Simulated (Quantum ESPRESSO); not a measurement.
# NaCl, rock salt type, strained in the (001) plane, stepped through biaxial strain in the plane, part 5 of 6

Wanted: a table for NaCl, rock salt type, strained in the (001) plane against biaxial strain in the plane, and what can be fitted to it.

Quantum ESPRESSO 7.5; plane-wave DFT, PBE, GBRV ultrasoft pseudopotentials.

So far. Step 6 (Relaxing cell and ions, -3 %):  The last row is no step: it is a fresh SCF in the final cell with a new plane-wave basis, -0 meV from the row before. Step 9 (Variable-cell relaxation, 3 %):  The last row is no step: it is a fresh SCF in the final cell with a new plane-wave basis, +0 meV from the row before.

## Step 10: Ground state, 3 %

m7.scf.in

```
&control
  prefix = 'm7.scf'
  outdir = './out'
  pseudo_dir = './pseudo'
  calculation = 'scf'
  tprnfor = .true.
/
&system
  ibrav = 0
  nat = 4
  ntyp = 2
  ecutwfc = 40
  ecutrho = 200
  occupations = 'fixed'
  nbnd = 20
/
&electrons
  conv_thr = 1e-09
  mixing_beta = 0.6
  electron_maxstep = 120
/
ATOMIC_SPECIES
  Na  22.9898  na_pbe_v1.5.uspp.F.UPF
  Cl  35.4500  cl_pbe_v1.4.uspp.F.UPF
CELL_PARAMETERS angstrom
  4.15157916600000 0.00000000000000 0.00000000000000
  0.00000000000000 4.15157916600000 0.00000000000000
  0.00000000000000 0.00000000000000 5.62280184100000
ATOMIC_POSITIONS crystal
  Na  0.000000000000 0.000000000000 0.000000000000
  Cl  0.500000000000 0.500000000000 0.000000000000
  Na  0.500000000000 0.500000000000 0.500000000000
  Cl  0.000000000000 0.000000000000 0.500000000000
K_POINTS automatic
  6 6 6 0 0 0
```

The run is started by

```sh
$ OMP_NUM_THREADS=1 mpirun -n 4 pw.x -nk 4 -in m7.scf.in > m7.scf.out
```

What it wrote:

```text
[banner, memory and clock lines left out]
Program PWSCF v.7.5 starts
[...]
Message from routine setup:
[...]
number of electrons       =        32.00
     number of Kohn-Sham states=           20
     kinetic-energy cutoff     =      40.0000  Ry
     charge density cutoff     =     200.0000  Ry
[...]
number of k points=    40
[...]
Dense  grid:    31211 G-vectors     FFT dimensions: (  36,  36,  48)
[...]
negative rho (up, down):  3.072E-02 0.000E+00
     Starting wfcs are   18 randomized atomic wfcs +    2 random wfcs
[...]
negative rho (up, down):  3.154E-02 0.000E+00
[...]
estimated scf accuracy    <       0.11085880 Ry
[...]
negative rho (up, down):  3.054E-02 0.000E+00
[...]
estimated scf accuracy    <       0.01075239 Ry
[...]
negative rho (up, down):  2.982E-02 0.000E+00
[...]
estimated scf accuracy    <       0.00088323 Ry
[...]
negative rho (up, down):  2.990E-02 0.000E+00
[...]
estimated scf accuracy    <       0.00004166 Ry
[...]
negative rho (up, down):  2.993E-02 0.000E+00
[...]
estimated scf accuracy    <       0.00000191 Ry
[...]
negative rho (up, down):  2.990E-02 0.000E+00
[...]
estimated scf accuracy    <       0.00000116 Ry
[...]
negative rho (up, down):  2.990E-02 0.000E+00
[...]
estimated scf accuracy    <       0.00000001 Ry
[...]
negative rho (up, down):  2.989E-02 0.000E+00
[...]
highest occupied, lowest unoccupied level (ev):     0.4594    5.2715
!    total energy              =    -257.80580414 Ry
     estimated scf accuracy    <          1.6E-10 Ry
[...]
one-electron contribution =    -169.11071849 Ry
     hartree contribution      =      93.08983762 Ry
     xc contribution           =     -47.75610041 Ry
     ewald contribution        =    -134.02882287 Ry
     convergence has been achieved in   8 iterations
     negative rho (up, down):  2.989E-02 0.000E+00
[...]
Total force =     0.000000     Total SCF correction =     0.000000
[...]
```

The job ended after 7.4 s (4 MPI ranks of Intel Xeon Platinum 8375C at 2.90GHz (Ice Lake), shared host; peak memory 0.39 GiB).

This step gave:

| Item | Value |
| --- | --- |
| free energy | -3507.6267 eV |
| valence top, on the run's zero | 0.4594 eV |
| conduction bottom, on the run's zero | 5.272 eV |
| gap by band count | 4.812 eV |

## Step 11: Complex band structure, 3 %

m7.cbs.in

```
&inputcond
  outdir = './out'
  prefixl = 'm7.scf'
  band_file = 'm7.cbs'
  ikind = 0
  ewind = 4.0
  epsproj = 1e-05
  nz1 = 7
  energy0 = 7.5
  denergy = -0.15
/
3
  0.00000000 0.00000000 1.00000000
  0.50000000 0.00000000 1.00000000
  0.50000000 0.50000000 1.00000000
58
```

The run is started by

```sh
$ OMP_NUM_THREADS=1 mpirun -n 4 pwcond.x -in m7.cbs.in > m7.cbs.out
```

What it wrote:

```text
[banner, memory and clock lines left out]
Program PWCOND v.7.5 starts
[citation notice left out]

[...]
./out/m7.scf.save/

[...]
negative rho (up, down):  2.989E-02 0.000E+00
     Reading collected, re-writing distributed wavefunctions

===== INPUT FILE containing the left lead =====

     GEOMETRY:

     lattice parameter (alat)  =       7.8453  a.u.
     the volume                =     653.9974 (a.u.)^3
     the cross section         =      61.5495 (a.u.)^2
     l of the unit cell        =       1.3544 (alat)
[...]
Right moving states:
   k1(2pi/a)   k2(2pi/a)   E-Ef (eV)
  -0.4250652  -0.0000000  -0.9000000
  -0.4250652  -0.0000000  -0.9000000
 Left moving states:
   k1(2pi/a)   k2(2pi/a)   E-Ef (eV)
   0.4250652  -0.0000000  -0.9000000
   0.4250652  -0.0000000  -0.9000000

---  E-Ef =   -1.0500000  k =    0.5000000   0.5000000
---  ie =         58  ik =          3
 Nchannels of the left tip =            2
 Right moving states:
   k1(2pi/a)   k2(2pi/a)   E-Ef (eV)
   0.4820405   0.0000000  -1.0500000
   0.4820405   0.0000000  -1.0500000
 Left moving states:
   k1(2pi/a)   k2(2pi/a)   E-Ef (eV)
  -0.4820405  -0.0000000  -1.0500000
  -0.4820405  -0.0000000  -1.0500000

[...]
```

Elapsed: 2 min, on 4 MPI ranks; peak memory 0.29 GiB; 8 min of CPU time.

K across = (0, 0) in the cell's reciprocal vectors; values within 0.0025 1/Å of each other count once, columns are sorted by size at each energy, a dash where no further value was kept. Im kz of the slowest decaying states against energy, zero at the highest filled level of the SCF mesh:

```
energy (eV)  decay 1 (Å⁻¹)  decay 2 (Å⁻¹)  decay 3 (Å⁻¹)
      -1.05          0.619          0.714           1.56
      -0.75          0.383          0.738           1.54
      -0.60          0.105          0.747           1.53
      -0.30          0.758            1.5           1.65
      -0.15          0.762           1.49           1.64
       0.00          0.025          0.092          0.766
       0.15          0.181          0.322          0.768
       0.30          0.233          0.435          0.769
       0.60          0.298          0.571           0.77
       0.75           0.32          0.617           0.77
       1.05          0.352          0.687          0.767
       1.20          0.364          0.714          0.765
       1.50           0.38          0.758           1.33
       1.65          0.386          0.757          0.775
       1.95          0.391          0.749          0.804
       2.25          0.391           0.74          0.827
       2.40          0.389          0.735          0.836
       2.70          0.381          0.724          0.851
       2.85          0.375          0.717          0.857
       3.15          0.358          0.704          0.866
       3.30          0.348          0.696          0.869
       3.60          0.323          0.681          0.875
       3.75          0.307          0.672          0.876
       4.05          0.268          0.654          0.878
       4.20          0.244          0.644          0.877
       4.50           0.18          0.623          0.876
       4.80          0.038            0.6          0.872
       4.95          0.587           0.87          0.917
       5.25           0.56          0.864          0.872
       5.40          0.545          0.848           0.86
       5.70          0.513          0.798          0.851
       5.85          0.495          0.772          0.846
       6.15          0.455          0.717          0.835
       6.30          0.432          0.687          0.829
       6.60          0.379          0.624          0.815
       6.75          0.346           0.59          0.807
       7.05          0.254          0.514          0.791
       7.20          0.171          0.472          0.782
       7.50           0.12          0.372          0.762
```

## Step 12: Variable-cell relaxation, 4 %

m8.relax.in

```
&control
  prefix = 'm8.relax'
  outdir = './out'
  pseudo_dir = './pseudo'
  nstep = 40
  forc_conv_thr = 0.001
  calculation = 'vc-relax'
/
&system
  ibrav = 0
  nat = 4
  ntyp = 2
  ecutwfc = 50
  ecutrho = 250
  occupations = 'fixed'
/
&electrons
  conv_thr = 1e-10
  mixing_beta = 0.6
  electron_maxstep = 120
/
&ions
/
&cell
  cell_dofree = 'z'
  press_conv_thr = 0.3
/
ATOMIC_SPECIES
  Na  22.9898  na_pbe_v1.5.uspp.F.UPF
  Cl  35.4500  cl_pbe_v1.4.uspp.F.UPF
CELL_PARAMETERS angstrom
  4.19188575936000 0.00000000000000 0.00000000000000
  0.00000000000000 4.19188575936000 0.00000000000000
  0.00000000000000 0.00000000000000 5.70021677800000
ATOMIC_POSITIONS crystal
  Na  0.000000000000 0.000000000000 0.000000000000
  Cl  0.500000000000 0.500000000000 0.000000000000
  Na  0.500000000000 0.500000000000 0.500000000000
  Cl  0.000000000000 0.000000000000 0.500000000000
K_POINTS automatic
  6 6 6 0 0 0
```

The run is started by

```sh
$ OMP_NUM_THREADS=1 mpirun -n 4 pw.x -nk 4 -in m8.relax.in > m8.relax.out
```

What it wrote:

```text
[banner, memory and clock lines left out]
Program PWSCF v.7.5 starts
[...]
Message from routine setup:
[...]
number of electrons       =        32.00
     number of Kohn-Sham states=           16
     kinetic-energy cutoff     =      50.0000  Ry
     charge density cutoff     =     250.0000  Ry
[...]
number of k points=    40
[...]
Dense  grid:    45107 G-vectors     FFT dimensions: (  40,  40,  60)
[...]
negative rho (up, down):  3.076E-02 0.000E+00
     Starting wfcs are   18 randomized atomic wfcs
[...]
negative rho (up, down):  3.156E-02 0.000E+00
[...]
estimated scf accuracy    <       0.12222607 Ry
[...]
negative rho (up, down):  3.054E-02 0.000E+00
[...]
estimated scf accuracy    <       0.01332862 Ry
[...]
negative rho (up, down):  2.971E-02 0.000E+00
[...]
estimated scf accuracy    <       0.00108728 Ry
[...]
negative rho (up, down):  2.980E-02 0.000E+00
[...]
estimated scf accuracy    <       0.00032894 Ry
[...]
negative rho (up, down):  2.989E-02 0.000E+00
[...]
estimated scf accuracy    <       0.00004249 Ry
[...]
negative rho (up, down):  2.986E-02 0.000E+00
[...]
estimated scf accuracy    <       0.00002196 Ry
[...]
negative rho (up, down):  2.985E-02 0.000E+00
[...]
estimated scf accuracy    <       0.00000024 Ry
[...]
negative rho (up, down):  2.983E-02 0.000E+00
[...]
estimated scf accuracy    <          8.5E-09 Ry
[...]
negative rho (up, down):  2.983E-02 0.000E+00
[...]
estimated scf accuracy    <          2.9E-09 Ry
[...]
negative rho (up, down):  2.983E-02 0.000E+00
[...]
estimated scf accuracy    <          1.2E-10 Ry
[...]
negative rho (up, down):  2.983E-02 0.000E+00
[...]
highest occupied level (ev):     0.2406
!    total energy              =    -257.80470418 Ry
     estimated scf accuracy    <          1.4E-12 Ry
[...]
one-electron contribution =    -171.47151235 Ry
     hartree contribution      =      93.97871095 Ry
     xc contribution           =     -47.73477930 Ry
     ewald contribution        =    -132.57712348 Ry
     convergence has been achieved in  11 iterations
     negative rho (up, down):  2.983E-02 0.000E+00
[...]
Total force =     0.000000     Total SCF correction =     0.000000
[...]
negative rho (up, down):  2.983E-02 0.000E+00
[...]
negative rho (up, down):  2.982E-02 0.000E+00
[...]
negative rho (up, down):  2.982E-02 0.000E+00
[...]
estimated scf accuracy    <       0.00000026 Ry
[...]
negative rho (up, down):  2.982E-02 0.000E+00
[...]
estimated scf accuracy    <       0.00000002 Ry
[...]
negative rho (up, down):  2.982E-02 0.000E+00
[...]
estimated scf accuracy    <          1.8E-09 Ry
[...]
negative rho (up, down):  2.982E-02 0.000E+00
[...]
estimated scf accuracy    <          1.2E-10 Ry
[...]
negative rho (up, down):  2.982E-02 0.000E+00
[...]
highest occupied level (ev):     0.2503
!    total energy              =    -257.80475902 Ry
     estimated scf accuracy    <          1.1E-11 Ry
[...]
one-electron contribution =    -171.37690494 Ry
     hartree contribution      =      93.94422224 Ry
     xc contribution           =     -47.73583753 Ry
     ewald contribution        =    -132.63623878 Ry
     convergence has been achieved in   5 iterations
     negative rho (up, down):  2.982E-02 0.000E+00
[...]
Total force =     0.000000     Total SCF correction =     0.000000
[...]
negative rho (up, down):  2.982E-02 0.000E+00
[...]
WARNING: bfgs curvature condition failed, Theta= 0.864
[...]
negative rho (up, down):  2.981E-02 0.000E+00
[...]
negative rho (up, down):  2.982E-02 0.000E+00
[...]
estimated scf accuracy    <       0.00000033 Ry
[...]
negative rho (up, down):  2.982E-02 0.000E+00
[...]
estimated scf accuracy    <       0.00000003 Ry
[...]
negative rho (up, down):  2.982E-02 0.000E+00
[...]
estimated scf accuracy    <          2.3E-09 Ry
[...]
negative rho (up, down):  2.982E-02 0.000E+00
[...]
estimated scf accuracy    <          1.5E-10 Ry
[...]
negative rho (up, down):  2.982E-02 0.000E+00
[...]
estimated scf accuracy    <          1.3E-11 Ry
[...]
negative rho (up, down):  2.982E-02 0.000E+00
[...]
estimated scf accuracy    <          1.5E-12 Ry
[...]
negative rho (up, down):  2.982E-02 0.000E+00
[...]
highest occupied level (ev):     0.2611
!    total energy              =    -257.80481449 Ry
     estimated scf accuracy    <          3.9E-13 Ry
[...]
one-electron contribution =    -171.27305217 Ry
     hartree contribution      =      93.90642600 Ry
     xc contribution           =     -47.73700607 Ry
     ewald contribution        =    -132.70118224 Ry
     convergence has been achieved in   7 iterations
     negative rho (up, down):  2.982E-02 0.000E+00
[...]
Total force =     0.000000     Total SCF correction =     0.000000
[...]
negative rho (up, down):  2.982E-02 0.000E+00
[...]
negative rho (up, down):  2.980E-02 0.000E+00
[...]
negative rho (up, down):  2.981E-02 0.000E+00
[...]
estimated scf accuracy    <       0.00000076 Ry
[...]
negative rho (up, down):  2.981E-02 0.000E+00
[...]
estimated scf accuracy    <       0.00000006 Ry
[...]
negative rho (up, down):  2.981E-02 0.000E+00
[...]
estimated scf accuracy    <          6.0E-09 Ry
[...]
negative rho (up, down):  2.981E-02 0.000E+00
[...]
estimated scf accuracy    <          4.2E-10 Ry
[...]
negative rho (up, down):  2.981E-02 0.000E+00
[...]
estimated scf accuracy    <          3.3E-11 Ry
[...]
negative rho (up, down):  2.981E-02 0.000E+00
[...]
estimated scf accuracy    <          8.4E-12 Ry
[...]
negative rho (up, down):  2.981E-02 0.000E+00
[...]
estimated scf accuracy    <          1.7E-12 Ry
[...]
negative rho (up, down):  2.981E-02 0.000E+00
[...]
highest occupied level (ev):     0.2774
!    total energy              =    -257.80488790 Ry
     estimated scf accuracy    <          2.0E-14 Ry
[...]
one-electron contribution =    -171.11774363 Ry
     hartree contribution      =      93.85007274 Ry
     xc contribution           =     -47.73878532 Ry
     ewald contribution        =    -132.79843169 Ry
     convergence has been achieved in   8 iterations
     negative rho (up, down):  2.981E-02 0.000E+00
[...]
Total force =     0.000000     Total SCF correction =     0.000000
[...]
negative rho (up, down):  2.981E-02 0.000E+00
[...]
negative rho (up, down):  2.979E-02 0.000E+00
[...]
negative rho (up, down):  2.979E-02 0.000E+00
[...]
estimated scf accuracy    <       0.00000171 Ry
[...]
negative rho (up, down):  2.979E-02 0.000E+00
[...]
estimated scf accuracy    <       0.00000015 Ry
[...]
negative rho (up, down):  2.979E-02 0.000E+00
[...]
estimated scf accuracy    <       0.00000001 Ry
[...]
negative rho (up, down):  2.979E-02 0.000E+00
[...]
estimated scf accuracy    <          9.1E-10 Ry
[...]
negative rho (up, down):  2.979E-02 0.000E+00
[...]
estimated scf accuracy    <          7.8E-11 Ry
[...]
negative rho (up, down):  2.979E-02 0.000E+00
[...]
estimated scf accuracy    <          2.3E-11 Ry
[...]
negative rho (up, down):  2.979E-02 0.000E+00
[...]
estimated scf accuracy    <          1.2E-12 Ry
[...]
negative rho (up, down):  2.979E-02 0.000E+00
[...]
highest occupied level (ev):     0.3019
!    total energy              =    -257.80497520 Ry
     estimated scf accuracy    <          1.7E-14 Ry
[...]
one-electron contribution =    -170.88582209 Ry
     hartree contribution      =      93.76627682 Ry
     xc contribution           =     -47.74150317 Ry
     ewald contribution        =    -132.94392675 Ry
     convergence has been achieved in   8 iterations
     negative rho (up, down):  2.979E-02 0.000E+00
[...]
Total force =     0.000000     Total SCF correction =     0.000000
[...]
negative rho (up, down):  2.979E-02 0.000E+00
[...]
negative rho (up, down):  2.976E-02 0.000E+00
[...]
negative rho (up, down):  2.976E-02 0.000E+00
[...]
estimated scf accuracy    <       0.00000367 Ry
[...]
negative rho (up, down):  2.977E-02 0.000E+00
[...]
estimated scf accuracy    <       0.00000030 Ry
[...]
negative rho (up, down):  2.977E-02 0.000E+00
[...]
estimated scf accuracy    <       0.00000002 Ry
[...]
negative rho (up, down):  2.977E-02 0.000E+00
[...]
estimated scf accuracy    <          1.6E-09 Ry
[...]
negative rho (up, down):  2.977E-02 0.000E+00
[...]
estimated scf accuracy    <          1.5E-10 Ry
[...]
negative rho (up, down):  2.977E-02 0.000E+00
[...]
estimated scf accuracy    <          1.5E-11 Ry
[...]
negative rho (up, down):  2.977E-02 0.000E+00
[...]
estimated scf accuracy    <          3.0E-12 Ry
[...]
negative rho (up, down):  2.977E-02 0.000E+00
[...]
highest occupied level (ev):     0.3390
!    total energy              =    -257.80505197 Ry
     estimated scf accuracy    <          1.5E-14 Ry
[...]
one-electron contribution =    -170.54033409 Ry
     hartree contribution      =      93.64227286 Ry
     xc contribution           =     -47.74569581 Ry
     ewald contribution        =    -133.16129493 Ry
     convergence has been achieved in   8 iterations
     negative rho (up, down):  2.977E-02 0.000E+00
[...]
Total force =     0.000000     Total SCF correction =     0.000000
[...]
negative rho (up, down):  2.977E-02 0.000E+00
[...]
negative rho (up, down):  2.974E-02 0.000E+00
[...]
negative rho (up, down):  2.975E-02 0.000E+00
[...]
estimated scf accuracy    <       0.00000156 Ry
[...]
negative rho (up, down):  2.975E-02 0.000E+00
[...]
estimated scf accuracy    <       0.00000013 Ry
[...]
negative rho (up, down):  2.975E-02 0.000E+00
[...]
estimated scf accuracy    <       0.00000001 Ry
[...]
negative rho (up, down):  2.975E-02 0.000E+00
[...]
estimated scf accuracy    <          7.9E-10 Ry
[...]
negative rho (up, down):  2.975E-02 0.000E+00
[...]
estimated scf accuracy    <          7.0E-11 Ry
[...]
negative rho (up, down):  2.975E-02 0.000E+00
[...]
estimated scf accuracy    <          1.7E-11 Ry
[...]
negative rho (up, down):  2.975E-02 0.000E+00
[...]
estimated scf accuracy    <          1.8E-12 Ry
[...]
negative rho (up, down):  2.975E-02 0.000E+00
[...]
highest occupied level (ev):     0.3630
!    total energy              =    -257.80506499 Ry
     estimated scf accuracy    <          4.4E-14 Ry
[...]
one-electron contribution =    -170.32050115 Ry
     hartree contribution      =      93.56390117 Ry
     xc contribution           =     -47.74845705 Ry
     ewald contribution        =    -133.30000797 Ry
     convergence has been achieved in   8 iterations
     negative rho (up, down):  2.975E-02 0.000E+00
[...]
Total force =     0.000000     Total SCF correction =     0.000000
[...]
negative rho (up, down):  2.975E-02 0.000E+00
[...]
number of electrons       =        32.00
     number of Kohn-Sham states=           16
     kinetic-energy cutoff     =      50.0000  Ry
     charge density cutoff     =     250.0000  Ry
[...]
number of k points=    40
[...]
Dense  grid:    44321 G-vectors     FFT dimensions: (  40,  40,  54)
[...]
negative rho (up, down):  3.105E-02 0.000E+00
     Starting wfcs are   18 randomized atomic wfcs
[...]
negative rho (up, down):  3.165E-02 0.000E+00
[...]
estimated scf accuracy    <       0.11112210 Ry
[...]
negative rho (up, down):  3.070E-02 0.000E+00
[...]
estimated scf accuracy    <       0.00985550 Ry
[...]
negative rho (up, down):  3.002E-02 0.000E+00
[...]
estimated scf accuracy    <       0.00084234 Ry
[...]
negative rho (up, down):  3.010E-02 0.000E+00
[...]
estimated scf accuracy    <       0.00006348 Ry
[...]
negative rho (up, down):  3.017E-02 0.000E+00
[...]
estimated scf accuracy    <       0.00000592 Ry
[...]
negative rho (up, down):  3.015E-02 0.000E+00
[...]
estimated scf accuracy    <       0.00000550 Ry
[...]
negative rho (up, down):  3.013E-02 0.000E+00
[...]
estimated scf accuracy    <       0.00000108 Ry
[...]
negative rho (up, down):  3.013E-02 0.000E+00
[...]
estimated scf accuracy    <       0.00000002 Ry
[...]
negative rho (up, down):  3.013E-02 0.000E+00
[...]
estimated scf accuracy    <          4.5E-10 Ry
[...]
negative rho (up, down):  3.013E-02 0.000E+00
[...]
estimated scf accuracy    <          2.8E-10 Ry
[...]
negative rho (up, down):  3.013E-02 0.000E+00
[...]
estimated scf accuracy    <          8.6E-11 Ry
[...]
```

Run time: 79 s. Hardware: 4 MPI ranks; peak memory 0.49 GiB; 5.2 min of CPU time.

(Part 5 of 6 ends here.)

[Logs are printed without paths, hosts, clocks, repeated set-up lines and the standing remarks that a program may print on its own settings, such as how far it seeks lower states.]

[Hosts, paths, dates, database ids (printed as entryN), source tags and the programs' standing remarks are cut or masked in the printed files.]

[Maps of the electrostatic potential energy from the unnamed code leave out the sawtooth potential of an applied field or a dipole correction, so their vacuum need not be flat; planar profiles and work functions include it.]
